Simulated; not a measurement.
**TeWS monolayer, Janus under uniaxial strain along the armchair direction, normal to a, with the width clamped**

Aim: how do the optical modes of TeWS monolayer, Janus shift and split under this strain?

Program: an electronic-structure code. Level of theory: DFT PBEsol, scalar-relativistic, plane waves, PAW; PAW set soft_1. Results are calculated unless marked as measured.

This is a report of a sequence of runs, with most program output left out.

### 1. Starting point

The cell holds 3 atoms: 1 W, 1 S and 1 Te. Its edges and angles: a = 3.300 Å, b = 3.300 Å, c = 30.400 Å, α = 90.0°, β = 90.0°, γ = 120.0°. Vacuum lies along c. The height across the vacuum is the one that the program set for its solve, not the one typed.

### 2. A rough relaxation first

A rough relaxation comes first, because large forces or stress need no tight tolerances yet. The program lengthens the typed cell of 20.0 Å along the normal to 30.4 Å, as its cut-off of the electrostatics needs, and moves no atom.

Input file input.yaml:

```yaml
crystal:
  lattice:
    - [3.3, 0.0, 0.0]
    - [-1.65, 2.85788, 0.0]
    - [0.0, 0.0, 20.0]
  atoms:
    - { symbol: W, position: [0.333333, 0.666667, 0.5] }
    - { symbol: S, position: [0.666667, 0.333333, 0.58] }
    - { symbol: Te, position: [0.666667, 0.333333, 0.415] }
  periodic: [true, true, false]
kpoints:
  mp_grid: { grid: [9, 9, 1] }
hamiltonian:
  xc: pbesol
  pseudopotentials: { kind: paw, paw: { folder: soft_1 }, xc_functional: pbe }
scf:
  occupations: { method: gaussian, width: 0.1 }
output:
  forces: true
  stress: true
  eigenvalues: true
relax:
  adjacent_minimum: "off"
  f_tol: 0.05
  max_steps: 80
  cell: { stress_2d_tol: 0.02 }
```

Started as:

```
> dft run input.yaml --threads 4 --pin off --max-ram 16384MiB --backend cpu --events-out ev --progress --plain --runs-dir out
```

Run time: 15 s. Hardware: 4 threads of Arm Neoverse V2, shared host; peak memory 0.59 GiB.

Relaxation path:

```csv
step,energy less that of the first step (eV),largest force component (eV/Å),volume (Å³)
1,0.0000,5.1320,286.70
2,-0.2610,2.3241,289.81
3,-0.4329,0.6495,291.22
4,-0.4470,0.2225,289.15
5,-0.4487,0.0195,289.45
6*,-0.4489,0.0195,289.45
```

Relaxation steps marked * repeat the geometry before them on a plane-wave basis chosen anew for their cell, so energy and pressure can jump there.

Forces are held to the 6 operations that the run works with; a distortion that breaks them can't arise in this run.

```csv
cell as run,before,after,change
a (Å),3.300,3.316,+0.5 %
b (Å),3.300,3.316,+0.5 %
```

The atoms that moved most (Å, along periodic axes as changes of fractional coordinates times the final cell, across vacuum about the mean position):

```csv
atom,dx,dy,dz,length
W1,0.000,0.000,0.110,0.110
Te3,0.000,0.000,-0.097,0.097
S2,0.000,0.000,-0.012,0.012
```

The relaxed structure:

```
W S Te
1.0
     3.31576    0.00000    0.00000
    -1.65788    2.87153    0.00000
     0.00000    0.00000   30.40000
W S Te
1 1 1
Cartesian
  0.0000 1.9144 10.1095
  1.6579 0.9572 11.5879
  1.6579 0.9572 8.2026
```

This step gave:

```
gap on the k-mesh : 1.400 eV
area per atom     : 3.174 Å²
```

The relaxation ends with a largest force component of 0.020 eV/Å.

### 3. Relaxation

Harmonic phonons are second derivatives at a point where the forces vanish, and they are wanted at zero stress, so atoms and cell are relaxed first.

input.yaml, the sections that differ from step 2:

```yaml
crystal:
  lattice:
    - [3.3157619919, 0.0, 0.0]
    - [-1.657880996, 2.8715341179, 0.0]
    - [0.0, 0.0, 30.4]
  atoms:
    - { symbol: W, position: [0.3333333333, 0.6666666667, 0.3325503201] }
    - { symbol: S, position: [0.6666666667, 0.3333333333, 0.3811803186] }
    - { symbol: Te, position: [0.6666666667, 0.3333333333, 0.2698219929] }
  periodic: [true, true, false]
scf:
  occupations: { method: gaussian, width: 0.02 }
relax:
  adjacent_minimum: "off"
  f_tol: 0.005
  max_steps: 80
  cell: { stress_2d_tol: 0.02 }
# kpoints, hamiltonian, output: as in step 2
```

Run time: 11 s. Hardware: 4 threads; peak memory 0.59 GiB.

Little changed from the start: no atom moved by 0.005 Å and no cell edge by 0.1 %.

Numbers from this step:

* gap on the k-mesh: 1.391 eV
* area per atom: 3.175 Å²

### 4. Tight relaxation

Phonons need small forces and stress, so the relaxation is finished with tight tolerances on 9×9×1 k points.

Input file input.yaml:

```yaml
crystal:
  lattice:
    - [3.3164456352, 0.0, 0.0]
    - [-1.6582228176, 2.8721261703, 0.0]
    - [0.0, 0.0, 30.4]
  atoms:
    - { symbol: W, position: [0.3333333333, 0.6666666667, 0.3325429555] }
    - { symbol: S, position: [0.6666666667, 0.3333333333, 0.38114203] }
    - { symbol: Te, position: [0.6666666667, 0.3333333333, 0.2698676461] }
  periodic: [true, true, false]
kpoints:
  mp_grid: { grid: [9, 9, 1] }
hamiltonian:
  xc: pbesol
  pseudopotentials: { kind: paw, paw: { folder: soft_1 }, xc_functional: pbe }
scf:
  occupations: { method: fixed }
output:
  forces: true
  stress: true
  eigenvalues: true
  write_density: true
  write_potential: true
  elf: true
  volumetric_format: npy
relax:
  adjacent_minimum: "off"
  f_tol: 0.001
  max_steps: 60
  cell: { stress_2d_tol: 0.002 }
```

Run time: 8.8 s. Hardware: 4 threads; peak memory 0.6 GiB; 32 s of CPU time.

Little changed from the start: no atom moved by 0.005 Å and no cell edge by 0.1 %.

Numbers from this step:

* gap on the k-mesh: 1.390 eV

Electrostatic potential energy in the ac plane at fractional y = 0.333, with atoms of S and Te within 0.2 Å of it. With pseudopotentials it is smooth inside the atoms' cores, unlike the true potential.

Ten even steps from '_' (-34 eV) to '@' (1 eV), each cell a mean:
```
@@@@@@@@@@@@@@@@@@@@@@@@@@@@@@@@@@
@@@@@@@@@@@@@@@@@@@@@@@@@@@@@@@@@@
@@@@@@@@@@@@@@@@@@@@@@@@@@@@@@@@@@
@@@@@@@@@@@@@@@@@@@@@@@@@@@@@@@@@@
@@@@@@@@@@@@@@@@@@@@@@@@@@@@@@@@@@
@@@@@@@@@@@@@@@@@@@@@@@@@@@@@@@@@@
@@@@@@@@@@@@@@@@@@@@@@@@@@@@@@@@@@
@@@@@@@@@@@@@@@@@@@@@@@@@@@@@@@@@@
@@@@@@@@@@@@@@@@@@@@@@@@@@@@@@@@@@
@@@@@@@@@@@@@@@@@@@@@@@@@@@@@@@@@@
@@@@@@@@@@@@@@@@@@@@@@@@@@@@@@@@@@
@@@@@@@@@@@@@@@@@@@@@@@@@@@@@@@@@@
@@@@@@@@@@@@@@@@@@@@@@@@@@@@@@@@@@
@@@@@@@@@@@@@@@@@@@@@@@@@@@@@@@@@@
%%@@@@@@@@%%%%**::....__....::--##
****++++++**####**++========++**##
##**********##****++++++++++++**##
**##%%%%%%##++..__::**##**++____::
%%@@@@@@@@@@%%%%####********##%%%%
@@@@@@@@@@@@@@@@@@@@@@@@@@@@@@@@@@
@@@@@@@@@@@@@@@@@@@@@@@@@@@@@@@@@@
@@@@@@@@@@@@@@@@@@@@@@@@@@@@@@@@@@
@@@@@@@@@@@@@@@@@@@@@@@@@@@@@@@@@@
@@@@@@@@@@@@@@@@@@@@@@@@@@@@@@@@@@
```
Columns run along a (3.3 Å; values clipped at the 3rd and 97th percentile), rows up along c (30.4 Å). Atoms in or near the plane, at fractional coordinates: S at (0.67, 0.38), Te at (0.67, 0.27).

ELF in the ac plane at fractional y = 0.333, with atoms of S and Te within 0.2 Å of it. It is the smooth field of the valence electrons, not physical close to the nuclei.

Ten even steps from '0' (0.00) to '9' (0.84), each cell a mean:
```
00000000000000000
00000000000000000
00000000000000000
00000000000000000
00000000000000000
00000000000000000
00000000000000000
00000000000000000
00000000000000000
00000000000000000
00000000000000000
00000000000000000
00000000000000000
20000124678888764
74112589986556999
43222345666556665
43222344443334454
65324665421111345
52101367888888887
00000001223333211
00000000000000000
00000000000000000
00000000000000000
00000000000000000
```
Columns run along a (3.3 Å), rows up along c (30.4 Å). Atoms in or near the plane, at fractional coordinates: S at (0.67, 0.38), Te at (0.67, 0.27).

Valence density in the ac plane at fractional y = 0.333, with atoms of S and Te within 0.2 Å of it. It is the smooth field of the valence electrons, not physical close to the nuclei.

Ten steps, logarithmic in the rise over the least value, from '0' (0 e/Å³) to '9' (11 e/Å³), each cell a mean:
```
00000000000000000
00000000000000000
00000000000000000
00000000000000000
00000000000000000
00000000000000000
00000000000000000
00000000000000000
00000000000000000
00000000000000000
00000000000000000
00000000000000000
00000000000000000
00000000011111100
21111223444444443
33333333344444433
33333333334444333
32222234689999754
10000011223332221
00000000000000000
00000000000000000
00000000000000000
00000000000000000
00000000000000000
```
Columns run along a (3.3 Å), rows up along c (30.4 Å). Atoms in or near the plane, at fractional coordinates: S at (0.67, 0.38), Te at (0.67, 0.27).

The largest force component left is 0.55 meV/Å, within the tolerances set.

### 5. Modes at rest

Phonons follow from the second derivative of the energy, found here by linear response.

The modes at rest are the reference of the series.

input.yaml, the sections that differ from step 4:

```yaml
crystal:
  lattice:
    - [3.3164321266, 0.0, 0.0]
    - [-1.6582160633, 2.8721144715, 0.0]
    - [0.0, 0.0, 30.4]
  atoms:
    - { symbol: W, position: [0.3333333333, 0.6666666667, 0.3325443826] }
    - { symbol: S, position: [0.6666666667, 0.3333333333, 0.381140503] }
    - { symbol: Te, position: [0.6666666667, 0.3333333333, 0.2698677459] }
  periodic: [true, true, false]
output:
  eigenvalues: true
phonons:
  method: dfpt
# kpoints, hamiltonian, scf: as in step 4
# relax: removed
```

Wall time 32 s (4 threads); peak memory 1 GiB.

This step gave:

| Quantity | Value |
| --- | --- |
| sum-rule residual before enforcement | 7.68e-5 eV/Å² |
| point group | 3m |
| highest optical mode at the zone centre (no LO-TO term) | 396.1 cm⁻¹ |
| lowest optical zone-centre mode | 153.2 cm⁻¹ |

Without the LO-TO term. Patterns of degenerate modes are one choice out of their space. Modes at Γ, with each element's share of the kinetic energy:

```csv
mode,frequency (cm⁻¹),symmetry,W %,S %,Te %
1,0.0,acoustic,54,9,37
2,0.0,acoustic,54,9,37
3,0.0,acoustic,54,9,37
4,153.2,E,27,11,62
5,153.2,E,27,11,62
6,218.0,A1,31,6,63
7,319.2,E,20,80,1
8,319.2,E,20,80,1
9,396.1,A1,16,84,0
```

Displacements in mode 4 (153.2 cm⁻¹), the largest set to 1:
```
W1  -0.12 -0.55  0.00
S2  -0.19 -0.84  0.00
Te3  0.22  1.00  0.00
```

Displacements in mode 6 (218.0 cm⁻¹), the largest set to 1:
```
W1   0.00  0.00 -0.58
S2   0.00  0.00 -0.63
Te3  0.00  0.00  1.00
```

Before it was imposed, the acoustic sum rule was missed by 7.7e-5 eV/Å². Small misses are needed for a sound result but don't prove that mesh and cutoff are converged. The lowest optical mode is real, 153 cm⁻¹.

### 6. A member of the series: uniaxial strain of +5 % along the armchair direction, normal to a, with the width clamped

The cell takes a uniaxial strain of +5 % along the armchair direction, normal to a, with the width clamped. The cell is held, and the atoms relax in it.

input.yaml, the sections that differ from step 5:

```yaml
crystal:
  lattice:
    - [3.3164321266, 0.0, 0.0]
    - [-1.6582160633, 3.015720195, 0.0]
    - [0.0, 0.0, 30.4]
  atoms:
    - { symbol: W, position: [0.3350737339, 0.6701474677, 0.3325152736] }
    - { symbol: S, position: [0.6656152963, 0.3312305925, 0.3802791659] }
    - { symbol: Te, position: [0.6659776366, 0.3319552731, 0.2707581919] }
  periodic: [true, true, false]
scf:
  occupations: { method: gaussian, width: 0.02 }
output:
  forces: true
  stress: true
  eigenvalues: true
relax:
  adjacent_minimum: "off"
  f_tol: 0.001
  max_steps: 60
# kpoints, hamiltonian: as in step 5
# phonons: removed
```

It took 21 s on 4 threads; peak memory 0.67 GiB; 83 s of CPU time.

The steps of the relaxation:

```csv
step,energy less that of the first step (eV),largest force component (eV/Å)
1,0.0000,0.1066
2,0.0028,0.3032
3,-0.0008,0.0136
4,-0.0008,0.0036
5,-0.0008,0.0000
```

Relaxation step 2 was tried and not accepted.

Forces are held to the 2 operations that the run works with; a distortion that breaks them can't arise in this run.

The relaxed structure:

```cif
data_structure
_symmetry_space_group_name_H-M 'P 1'
_symmetry_Int_Tables_number 1
_cell_length_a 3.3164
_cell_length_b 3.4415
_cell_length_c 30.4000
_cell_angle_alpha 90.000
_cell_angle_beta 90.000
_cell_angle_gamma 118.805
_cell_volume 304.04
loop_
_atom_site_label
_atom_site_type_symbol
_atom_site_fract_x
_atom_site_fract_y
_atom_site_fract_z
_atom_site_occupancy
W1 W 0.33544 0.67089 0.33251 1
S2 S 0.66540 0.33079 0.38006 1
Te3 Te 0.66583 0.33166 0.27098 1
```

This step gave:

```
gap on the k-mesh : 0.8648 eV
area per atom     : 3.334 Å²
```

The largest force component left is 0.033 meV/Å.

### 7. Modes of this member: uniaxial strain of +5 % along the armchair direction, normal to a, with the width clamped

The zone-centre modes follow for uniaxial strain of +5 % along the armchair direction, normal to a, with the width clamped.

input.yaml, the sections that differ from step 6:

```yaml
crystal:
  lattice:
    - [3.3164321266, 0.0, 0.0]
    - [-1.6582160633, 3.015720195, 0.0]
    - [0.0, 0.0, 30.4]
  atoms:
    - { symbol: W, position: [0.3354437136, 0.6708874271, 0.3325119251] }
    - { symbol: S, position: [0.6653952698, 0.3307905395, 0.3800644539] }
    - { symbol: Te, position: [0.6658276834, 0.3316553667, 0.2709762524] }
  periodic: [true, true, false]
scf:
  occupations: { method: fixed }
output:
  eigenvalues: true
phonons:
  method: dfpt
# kpoints, hamiltonian: as in step 6
# relax: removed
```

Wall time 44 s (4 threads); peak memory 1.1 GiB; 2.7 min of CPU time.

This step gave:

```yaml
sum_rule_residual_before_enforcement: 1.05e-4 eV/Å²
point_group: m
highest_optical_mode_at_the_zone_centre_no_lo_to_term: 384.4 cm⁻¹
lowest_optical_zone_centre_mode: 150.5 cm⁻¹
```

Without the LO-TO term. Patterns of degenerate modes are one choice out of their space. Modes at Γ, with each element's share of the kinetic energy:

```csv
mode,frequency (cm⁻¹),symmetry,W %,S %,Te %
1,0.0,acoustic,54,9,37
2,0.0,acoustic,54,9,37
3,0.0,acoustic,54,9,37
4,150.5,A',27,11,62
5,153.9,A'',27,11,62
6,217.2,A',31,6,63
7,301.7,A',20,79,1
8,313.9,A'',20,80,1
9,384.4,A',15,85,0
```

The lowest optical mode is real, 150 cm⁻¹, and the highest lies at 384.4 cm⁻¹.

For the highest optical mode at the zone centre (no LO-TO term), step 5 gave 396 cm⁻¹; this run, with strain 5 %, gives 384 cm⁻¹ (-3 %).

### 8. Relaxation of a member: uniaxial strain of -3 % along the armchair direction, normal to a, with the width clamped

The cell takes a uniaxial strain of -3 % along the armchair direction, normal to a, with the width clamped. The cell is held, and the atoms relax in it.

input.yaml, the sections that differ from step 7:

```yaml
crystal:
  lattice:
    - [3.3164321266, 0.0, 0.0]
    - [-1.6582160633, 2.7859510374, 0.0]
    - [0.0, 0.0, 30.4]
  atoms:
    - { symbol: W, position: [0.3323027701, 0.6646055402, 0.3325656075] }
    - { symbol: S, position: [0.667299886, 0.3345997719, 0.38157204] }
    - { symbol: Te, position: [0.6670640106, 0.3341280212, 0.269414984] }
  periodic: [true, true, false]
scf:
  occupations: { method: gaussian, width: 0.02 }
output:
  forces: true
  stress: true
  eigenvalues: true
relax:
  adjacent_minimum: "off"
  f_tol: 0.001
  max_steps: 60
# kpoints, hamiltonian: as in step 7
# phonons: removed
```

Wall time 19 s (4 threads); peak memory 0.65 GiB; 73 s of CPU time.

Step by step:

```csv
step,energy less that of the first step (eV),largest force component (eV/Å)
1,0.0000,0.1168
2,0.0027,0.2977
3,-0.0010,0.0163
4,-0.0010,0.0008
5,-0.0010,0.0008
```

Relaxation step 2 was tried and not accepted.

The run keeps the 2 symmetry operations that it works with, so distortions that break them were not tested.

The relaxed structure:

```xyz
3
Lattice="3.3164 0.0000 0.0000 -1.6582 2.7860 0.0000 0.0000 0.0000 30.4000" Properties=species:S:1:pos:R:3
W     0.0000    1.8484   10.1104
S     1.6582    0.9342   11.6063
Te    1.6582    0.9320    8.1833
```

This step gave:

```
gap on the k-mesh : 1.504 eV
area per atom     : 3.08 Å²
```

The largest force component left is 0.82 meV/Å.

### 9. Zone-centre modes of the member: uniaxial strain of -3 % along the armchair direction, normal to a, with the width clamped

The zone-centre modes follow for uniaxial strain of -3 % along the armchair direction, normal to a, with the width clamped.

input.yaml, the sections that differ from step 8:

```yaml
crystal:
  lattice:
    - [3.3164321266, 0.0, 0.0]
    - [-1.6582160633, 2.7859510374, 0.0]
    - [0.0, 0.0, 30.4]
  atoms:
    - { symbol: W, position: [0.3317444508, 0.6634889016, 0.3325777569] }
    - { symbol: S, position: [0.6676606913, 0.3353213826, 0.3817876432] }
    - { symbol: Te, position: [0.6672615246, 0.3345230491, 0.2691872314] }
  periodic: [true, true, false]
scf:
  occupations: { method: fixed }
output:
  eigenvalues: true
phonons:
  method: dfpt
# kpoints, hamiltonian: as in step 8
# relax: removed
```

Wall time 44 s (4 threads); peak memory 1 GiB.

Numbers from this step:

```yaml
sum_rule_residual_before_enforcement: 5.60e-5 eV/Å²
highest_optical_mode_at_the_zone_centre_no_lo_to_term: 403.3 cm⁻¹
lowest_optical_zone_centre_mode: 152.1 cm⁻¹
```

Without the LO-TO term. Patterns of degenerate modes are one choice out of their space. The modes at Γ (shares of kinetic energy by element, %):

```csv
mode,frequency (cm⁻¹),symmetry,W %,S %,Te %
1,0.0,acoustic,54,9,37
2,0.0,acoustic,54,9,37
3,0.0,acoustic,54,9,37
4,152.1,A'',27,11,62
5,153.5,A',27,11,62
6,218.2,A',31,7,63
7,321.0,A'',19,80,1
8,326.6,A',20,80,1
9,403.3,A',16,84,0
```

The lowest optical mode is real, 152 cm⁻¹, and the highest lies at 403.3 cm⁻¹.

### 10. All members side by side

The members are set side by side, also those not shown above.

Energies are extrapolated to zero smearing, and E0 is that at rest; the cell is clamped and the atoms are relaxed. State of the crystal along the series:

```csv
strain (%),E - E0 (meV/atom),gap on mesh (eV)
-3,12.08,1.504
-2,5.236,1.474
-1,1.276,1.445
0,0,1.39
1,1.214,1.278
2,4.743,1.169
3,10.42,1.064
4,18.08,0.9621
5,27.59,0.8648
```

Optical modes are counted from below at rest and tracked from member to member by their patterns, and modes that stay within 0.3 cm⁻¹ of each other stand once; labels, where given, are those at rest, then, where named, those of the strained cell; the cell is clamped and the atoms are relaxed. Optical modes along the series:

```csv
strain (%),optical mode 1 E to A' single part (cm⁻¹),optical mode 2 E to A'' single part (cm⁻¹),optical mode 3 A1 to A' (cm⁻¹),optical mode 4 E to A' single part (cm⁻¹),optical mode 5 E to A'' single part (cm⁻¹),optical mode 6 A1 to A' (cm⁻¹)
-3,153.5,152.1,218.2,326.6,321,403.3
-2,153.5,152.6,218.2,324.4,320.5,400.9
-1,153.4,152.9,218.1,321.9,319.9,398.5
0,153.2,153.2,218,319.2,319.2,396.1
1,152.9,153.5,217.9,316.1,318.3,393.7
2,152.5,153.7,217.7,312.9,317.4,391.4
3,151.9,153.8,217.6,309.4,316.3,389
4,151.3,153.9,217.4,305.7,315.2,386.7
5,150.5,153.9,217.2,301.7,313.9,384.4
```

Value and slope at zero strain of a cubic (a lower polynomial where under five rows exist) through the rows within 2 % of rest. Slopes at rest:

```csv
mode,frequency (cm⁻¹),shift per percent of strain (cm⁻¹)
optical mode 1 E to A' single part,153.2,-0.25
optical mode 2 E to A'' single part,153.2,0.28
optical mode 3 A1 to A',218,-0.11
optical mode 4 E to A' single part,319.1,-2.9
optical mode 5 E to A'' single part,319.2,-0.77
optical mode 6 A1 to A',396.1,-2.38
```

### 11. What came out

```json
{"members": "9", "highest optical mode at the zone centre (no LO-TO term), at rest": "396.1 cm⁻¹", "optical mode 3 A1 to A', shift per percent": "-0.11 cm⁻¹", "optical mode 4 E to A' single part, shift per percent": "-2.90 cm⁻¹", "optical mode 5 E to A'' single part, shift per percent": "-0.77 cm⁻¹", "optical mode 6 A1 to A', shift per percent": "-2.38 cm⁻¹"}
```

In words: The strain lowers the symmetry: the level at 319.2 cm⁻¹ splits, into 301.7 and 313.9 cm⁻¹ at +5 %. Within 2 % of rest optical mode 1 E to A' single part bends away from a straight line, so a single slope holds only near rest. The fastest shift in the table of slopes is -2.9 cm⁻¹ for each percent (optical mode 4 E to A' single part). The width is clamped, so the contraction across the strain that a free sheet shows is left out. These are harmonic frequencies at zero temperature: anharmonic shifts, linewidths and thermal expansion are left out. Spin-orbit coupling is left out, which can matter for the heavy elements here. The starting cell was built on a prototype and not taken from a measurement. The PAW files were made for PBE; the program adapts parts of them to the functional of the run, but their partial waves stay those of PBE, an approximation that was not tested in this session. Only the zone centre was solved, so an instability at another wavevector cannot show here. In a sheet the LO-TO splitting vanishes at the zone centre, so no such term is missing here.

[Logs are printed without paths, hosts, clocks, repeated set-up lines and the standing remarks that a program may print on its own settings, such as how far it seeks lower states.]

[Hosts, paths, dates, database ids (printed as entryN), source tags and the programs' standing remarks are cut or masked in the printed files.]
